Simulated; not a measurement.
# PbO2 monolayer (2H): a soft mode frozen in, part 2 of 2

Wanted: the energy along a soft mode of PbO2 monolayer (2H) and the structure at the end.

DFT PBE, scalar-relativistic, plane waves, PAW.

So far. Step 4 (The mode frozen in, largest atomic shift 0.14 Å): The energy, extrapolated to zero smearing, is -2.47 meV/atom against the undistorted cell. Step 5 (Energy along the mode, all amplitudes (two of the runs …): The lowest of the steps tried is at 0.14 Å, 2.47 meV/atom below the parent; the bottom of the well need not coincide with a step.

### 7. The new phase in its own primitive cell (continued)

Step by step:

```csv
step,energy less that of the first step (eV),largest force component (eV/Å),volume (Å³)
1,0.0000,0.0007,345.68
2,0.0000,0.0004,345.70
3,0.0000,0.0009,345.73
4,0.0000,0.0008,345.73
5,0.0001,0.0001,345.80
6*,0.0000,0.0001,345.80
7,0.0001,0.0002,345.89
8*,0.0000,0.0002,345.89
9,0.0000,0.0001,345.94
10*,0.0000,0.0001,345.94
```

Relaxation steps marked * repeat the geometry before them on a plane-wave basis chosen anew for their cell, so energy and pressure can jump there.

Forces are held to the 2 operations that the run works with; a distortion that breaks them can't arise in this run.

```
cell as run  before   after  change
      a (Å)   3.523   3.523  +0.0 %
      b (Å)   3.523   3.523  +0.0 %
      γ (°)  103.94  103.82  -0.1 %
```

The relaxed structure:

```
Pb O
1.0
     3.48819    0.49573    0.00000
    -1.31478    3.26873    0.00000
     0.00000    0.00000   28.70000
Pb O
1 2
Direct
  0.38889 0.61111 0.34843
  0.88889 0.61111 0.38871
  0.38889 0.11111 0.30815
```

Numbers from this step:

```yaml
direct_gap_on_mesh: 1.059 eV
area_per_atom: 4.018 Å²
```

The largest force component left is 0.089 meV/Å, within the tolerances set.

### 8. Modes of the new phase, k-mesh 8×8×1, occupations fixed

A relaxed structure may still be a saddle point, so its zone-centre modes are computed. The response to a homogeneous field gives the Born charges and the dielectric tensor, and its change with displacement the Raman tensors.

Contents of input.yaml:

```yaml
crystal:
  lattice:
    - [3.4881894252, 0.4957323317, 0.0]
    - [-1.3147779198, 3.2687268213, 0.0]
    - [0.0, 0.0, 28.7]
  atoms:
    - { symbol: Pb, position: [0.3888874012, 0.6111125988, 0.3484320557] }
    - { symbol: O, position: [0.8888879356, 0.6111086701, 0.3887138483] }
    - { symbol: O, position: [0.3888913299, 0.1111120644, 0.3081502632] }
  periodic: [true, true, false]
kpoints:
  mp_grid: { grid: [8, 8, 1] }
hamiltonian:
  xc: pbe
scf:
  occupations: { method: fixed }
output:
  eigenvalues: true
phonons:
  method: dfpt
  dielectric: true
  raman: true
```

On the command line:

```bash
$ dft run input.yaml --threads 8 --pin off --max-ram 14336MiB --backend cpu --events-out ev --progress --plain --runs-dir out
```

The job ended after 3 min (8 threads of Arm Neoverse V2, shared host; peak memory 3.7 GiB; 23 min of CPU time).

This step gave:

```
sum-rule residual before enforcement                    : 3.56e-4 eV/Å²
miss of the charge sum rule                             : 0.004329 e
estimated error of the dielectric tensor                : 0.005007
estimated error of the Born charges                     : 0.02209 e
point group                                             : 222
highest optical mode at the zone centre (no LO-TO term) : 518.6 cm⁻¹
lowest optical zone-centre mode                         : -84.32 cm⁻¹
largest Born charge (third of the trace)                : 3.258 e
```

Patterns of degenerate modes are one choice out of their space. Modes at Γ, with each element's share of the kinetic energy (negative means imaginary):

```
mode  frequency (cm⁻¹)  symmetry  Pb %  O %
   1             -84.3        B3     9   91
   2               0.0  acoustic    87   13
   3               0.0  acoustic    87   13
   4               0.0  acoustic    87   13
   5             123.1        B2     6   94
   6             403.2         A     0  100
   7             455.8        B1    13   87
   8             476.8        B3     4   96
   9             518.6        B2     8   92
```

Displacements in mode 1 (-84.3 cm⁻¹), the largest set to 1:
```
Pb1 -0.06 -0.11  0.00
O2  -0.12  1.00  0.00
O3   0.92  0.40  0.00
```

Displacements in mode 9 (518.6 cm⁻¹), the largest set to 1:
```
Pb1 -0.10  0.06  0.00
O2   1.00  0.22  0.00
O3   0.31 -0.98  0.00
```

High-frequency dielectric tensor, averaged over the cell of height 28.7 Å or as lengthened by the program, vacuum included. Tensor:

```csv
,x,y,z
x,1.883,-0.05,0
y,-0.05,1.826,0
z,0,0,1.111
```

Born charge (rows field, columns displacement) (e), principal values of the symmetric part by kind of site:

```csv
atom,atoms with these values,low,middle,high,mean
Pb1,1,0.60,4.48,4.70,3.26
O2,2,-3.28,-1.31,-0.30,-1.63
```

In full for Pb1:

```
 4.64 -0.10  0.00
-0.10  4.53  0.00
 0.00  0.00  0.60
```

Transverse modes; imaginary modes are left out. Lines of the infrared spectrum (strongest = 100):

| position (cm⁻¹) | label | relative intensity |
| --- | --- | --- |
| 123 | B2 | 18 |
| 403 | A | 0.0 |
| 456 | B1 | 1.7 |
| 477 | B3 | 90 |
| 519 | B2 | 100 |

Activity x (w_L - w)^4 (n + 1)/w, 532 nm, 300 K; imaginary modes are left out; the tensors are static ones, while 532 nm light lies above the computed direct gap, where resonance would change the heights. Raman lines, with heights relative to the strongest:

| position (cm⁻¹) | label | relative intensity |
| --- | --- | --- |
| 123 | B2 | 0.2 |
| 403 | A | 100 |
| 456 | B1 | 6.1 |
| 477 | B3 | 0.1 |
| 519 | B2 | 0.1 |

Before it was imposed, the acoustic sum rule was missed by 3.6e-4 eV/Å² and the charge sum rule by 0.0043 e. Small misses are needed for a sound result but don't prove that mesh and cutoff are converged. The lowest optical mode is imaginary, 84.3i cm⁻¹, so the energy falls along it.

### 9. Outcome

```
unstable mode of the parent                                                      : q = (0, 0, 0), 102i cm⁻¹
depth at the lowest point sampled                                                : 2.47 meV/atom
largest atomic shift at that point                                               : 0.14 Å
space group reached (within 0.01 Å)                                              : C222
energy gained over the parent (first relaxation, on the mesh of the frozen mode) : 122 meV/atom
area per atom, phase reached                                                     : 4.02 Å²
gap on the k-mesh, phase reached                                                 : 1.06 eV
lowest optical zone-centre mode, phase reached                                   : -84.3 cm⁻¹
highest optical mode at the zone centre (no LO-TO term), phase reached           : 519 cm⁻¹
```

What this shows: Along this mode the structure falls into C222, 122 meV/atom below the parent. At the parent's cell the well is 2.466 meV/atom deep on the steps tried, with its lowest point at a shift of 0.14 Å. Relaxing atoms and cell changes the gain by +119.96 meV/atom against the lowest step (energies at zero smearing). Most of the total comes from this relaxation. The new phase still has an imaginary mode at the zone centre of its cell, so it is a saddle point on the way to a lower structure. Of the 3 patterns followed to their end from this parent, this one ends 243 meV/atom above the lowest, P-3m1. Each path keeps the symmetry of its pattern, so a lower phase may lie along a pattern not tried. With no gap, or one that is small against the smearing, the frequencies hang on the k mesh and the smearing, most of all near Kohn anomalies. In a sheet or slab the interpolated bending branch near Γ is rough, since the rotational sum rule isn't imposed. Dielectric tensors refer to the cell with its vacuum. A semilocal functional can close a gap that the real compound would have, so the metallic treatment may be an artefact of the level. Spin-orbit coupling is left out, which can matter for the heavy elements here. A phonon run warned that its eigensolver left some bands unconverged in a pass. The starting cell was built on a prototype and not taken from a measurement.

[Logs are printed without paths, hosts, clocks, repeated set-up lines and the standing remarks that a program may print on its own settings, such as how far it seeks lower states.]

[Hosts, paths, dates, database ids (printed as entryN), source tags and the programs' standing remarks are cut or masked in the printed files.]
